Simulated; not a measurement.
**What other settings do to the phonons of NiTe2 monolayer (2H)**

Which inputs matter for the phonons of NiTe2 monolayer (2H), and which break the run?

Program: an electronic-structure code. Level of theory: DFT PBEsol, scalar-relativistic, plane waves, PAW. Results are calculated unless marked as measured.

Report form: the programs' logs are mostly left out.

## 1. The structure

The cell holds 3 atoms: 1 Ni and 2 Te. Cell: a = 3.612 Å, b = 3.612 Å, c = 31.000 Å, α = 90.0°, β = 90.0°, γ = 120.0°. Vacuum lies along c.

As a file:

```cif
data_structure
_symmetry_space_group_name_H-M 'P 1'
_symmetry_Int_Tables_number 1
_cell_length_a 3.6116
_cell_length_b 3.6116
_cell_length_c 31.0000
_cell_angle_alpha 90.000
_cell_angle_beta 90.000
_cell_angle_gamma 120.000
_cell_volume 350.18
loop_
_atom_site_label
_atom_site_type_symbol
_atom_site_fract_x
_atom_site_fract_y
_atom_site_fract_z
_atom_site_occupancy
Ni1 Ni 0.33333 0.66667 0.32258 1
Te2 Te 0.66667 0.33333 0.37021 1
Te3 Te 0.66667 0.33333 0.27495 1
```

## 2. Zone-centre response

The cell comes from relaxations at this level that are not shown. The zone centre comes first: it holds the modes that light can see, as far as symmetry allows. No field response is asked, since the mesh shows no gap.

File input.yaml:

```yaml
crystal:
  lattice:
    - [3.6116013507, 0.0, 0.0]
    - [-1.8058006753, 3.127738518, 0.0]
    - [0.0, 0.0, 31.0]
  atoms:
    - { symbol: Ni, position: [0.3333333333, 0.6666666667, 0.3225806452] }
    - { symbol: Te, position: [0.6666666667, 0.3333333333, 0.3702086904] }
    - { symbol: Te, position: [0.6666666667, 0.3333333333, 0.2749526] }
  periodic: [true, true, false]
kpoints:
  mp_grid: { grid: [15, 15, 1] }
hamiltonian:
  xc: pbesol
scf:
  occupations: { method: methfessel_paxton, width: 0.15 }
output:
  eigenvalues: true
phonons:
  method: dfpt
```

Started as:

```sh
$ dft run input.yaml --threads 8 --pin off --max-ram 14336MiB --backend cpu --events-out ev --progress --plain --runs-dir out
```

Wall time 91 s (8 threads of Arm Neoverse V1, shared host); peak memory 2.6 GiB; 11 min of CPU time.

This run has no spin polarisation, although Ni can carry a moment.

This step gave:

* gap on the k-mesh: 0 eV
* sum-rule residual before enforcement: 2.87e-5 eV/Å²
* point group: -6m2
* area per atom: 3.765 Å²
* highest optical mode at the zone centre (no LO-TO term): 205.0 cm⁻¹
* lowest optical zone-centre mode: 93.14 cm⁻¹

Patterns of degenerate modes are one choice out of their space. Modes at Γ, with each element's share of the kinetic energy:

```
mode  frequency (cm⁻¹)  symmetry  Ni %  Te %
   1               0.0  acoustic    19    81
   2               0.0  acoustic    19    81
   3               0.0  acoustic    19    81
   4              93.1       E''     0   100
   5              93.1       E''     0   100
   6             160.3       A1'     0   100
   7             187.2      A2''    81    19
   8             205.0        E'    81    19
   9             205.0        E'    81    19
```

Displacements in mode 4 (93.1 cm⁻¹), the largest set to 1:
```
Ni1  0.00  0.00  0.00
Te2  0.45  1.00  0.00
Te3 -0.45 -1.00  0.00
```

Displacements in mode 9 (205.0 cm⁻¹), the largest set to 1:
```
Ni1  0.00  1.00  0.00
Te2  0.00 -0.23  0.00
Te3  0.00 -0.23  0.00
```

Before it was imposed, the acoustic sum rule was missed by 2.9e-5 eV/Å². Small misses are needed for a sound result but don't prove that mesh and cutoff are converged. The lowest optical mode is real, 93.1 cm⁻¹.

## 3. Response at finite wavevector

Stability and thermal properties need the whole zone. Linear response on a 3×3×1 q mesh gives force constants as far as a supercell of that size would.

Edit input.yaml of step 2 so:

```diff
@@ -20 +20,10 @@
   method: dfpt
+  qmesh: [3, 3, 1]
+  temperatures: { t_max: 1000, t_step: 50 }
+  qpath:
+    path:
+      - [0.0, 0.0, 0.0]
+      - [0.5, 0.0, 0.0]
+      - [0.33333333, 0.33333333, 0.0]
+      - [0.0, 0.0, 0.0]
+    npoints: 10
```

Run time: 6.1 min. Hardware: 8 threads; peak memory 3.4 GiB; 48 min of CPU time.

This step gave:

| Item | Value |
| --- | --- |
| sum-rule residual before enforcement | 3.23e-5 eV/Å² |
| lowest frequency on the path | -9.670 cm⁻¹ |
| highest frequency on the path or at a solved wavevector | 216 cm⁻¹ |
| lowest mode on the q mesh (acoustic modes at Γ apart) | 41.01 cm⁻¹ |

Frequencies (cm⁻¹) solved at each irreducible wavevector; negative means imaginary. Frequencies by wavevector, by row:

```
q in reciprocal lattice units  star  mode 1  mode 2  mode 3  mode 4  mode 5  mode 6  mode 7  mode 8  mode 9
                        0 0 0     1       0       0       0    93.1    93.1   160.3   187.2     205     205
                   0 0.3333 0     6    45.8    49.5    74.4    96.7   112.4   113.9   192.6   196.7   204.2
              0.3333 0.3333 0     2      41      83    83.2    94.2   108.5   114.9   179.5   195.9   215.9
```

Symmetry leaves 3 wavevectors to solve. The lowest mode among them, the acoustic zeros apart, lies at q = (0.333, 0.333, 0) and is real, 41.0 cm⁻¹. Between them the interpolated path dips to 10i cm⁻¹.

## 4. Test: field response on

The change under test: field response on. The response to a static field needs a gap. Against the base run the input also has no q mesh and a cap on SCF iterations.

input.yaml, the sections that differ from step 3:

```yaml
scf:
  occupations: { method: methfessel_paxton, width: 0.15 }
  max_iter: 90
phonons:
  method: dfpt
  dielectric: true
# crystal, kpoints, hamiltonian, output: as in step 3
```

Wall time 18 s (8 threads); peak memory 1.1 GiB.

The run ended with an error after its SCF cycle had converged; no result of it is taken.

The fault put into the input: a field response asked of a metal.

## 5. Test: first element's mass doubled

The change under test: first element's mass doubled. Force constants stay, and frequencies scale with the masses. Against the base run the input also has a 2×2×1 q mesh and a 16×16×1 k mesh.

input.yaml, the sections that differ from step 4:

```yaml
kpoints:
  mp_grid: { grid: [16, 16, 1] }
scf:
  occupations: { method: methfessel_paxton, width: 0.15 }
phonons:
  method: dfpt
  qmesh: [2, 2, 1]
  temperatures: { t_max: 1000, t_step: 50 }
  qpath:
    path:
      - [0.0, 0.0, 0.0]
      - [0.5, 0.0, 0.0]
      - [0.33333333, 0.33333333, 0.0]
      - [0.0, 0.0, 0.0]
    npoints: 10
  masses: [{ species: Ni, mass: 117.387 }]
# crystal, hamiltonian, output: as in step 4
```

Wall time 2.4 min (8 threads); peak memory 2.6 GiB.

The run was cut off at the time limit after its SCF cycle had converged; no result of it is taken.

The program's message: “Warning: rende”

## 6. Test: SCF threshold 1e-07 eV

The change under test: SCF threshold 1e-07 eV. Left out, the threshold of a response run is 1e-10 eV or tighter, since second derivatives need a tighter ground state than energies do; the typed value is looser. Against the base run the input also has a 2×2×1 q mesh and a 16×16×1 k mesh.

Edit input.yaml of step 5 so:

```diff
@@ -16,2 +16,3 @@
   occupations: { method: methfessel_paxton, width: 0.15 }
+  convergence: { dr2_threshold: 1.0e-07 }
 output:
@@ -29,2 +30 @@
     npoints: 10
-  masses: [{ species: Ni, mass: 117.387 }]
```

It took 2.4 min on 8 threads; peak memory 2.6 GiB.

The run was cut off at the time limit after its SCF cycle had converged; no result of it is taken.

The program's message: “Warning: rende”

## 7. What came out

```json
{
  "highest optical mode at the zone centre (no LO-TO term), base": "205 cm⁻¹",
  "lowest optical zone-centre mode, base": "93.1 cm⁻¹"
}
```

With field response on the run ended with an error: a field response asked of a metal. With first element's mass doubled the run was stopped at its time limit after 145 s, which says nothing on the setting. With SCF threshold 1e-07 eV the run was stopped at its time limit after 145 s, which says nothing on the setting. With no gap, or one that is small against the smearing, the frequencies hang on the k mesh and the smearing, most of all near Kohn anomalies. The phonon runs are without spin polarisation, although Ni often carries a moment. In a sheet or slab the interpolated bending branch near Γ is rough, since the rotational sum rule isn't imposed. Spin-orbit coupling is left out, which can matter for the heavy elements here. The starting cell was built on a prototype and not taken from a measurement. These are harmonic frequencies at zero temperature: anharmonic shifts, linewidths and thermal expansion are left out.

[Logs are printed without paths, hosts, clocks, repeated set-up lines and the standing remarks that a program may print on its own settings, such as how far it seeks lower states.]

[Hosts, paths, dates, database ids (printed as entryN), source tags and the programs' standing remarks are cut or masked in the printed files.]
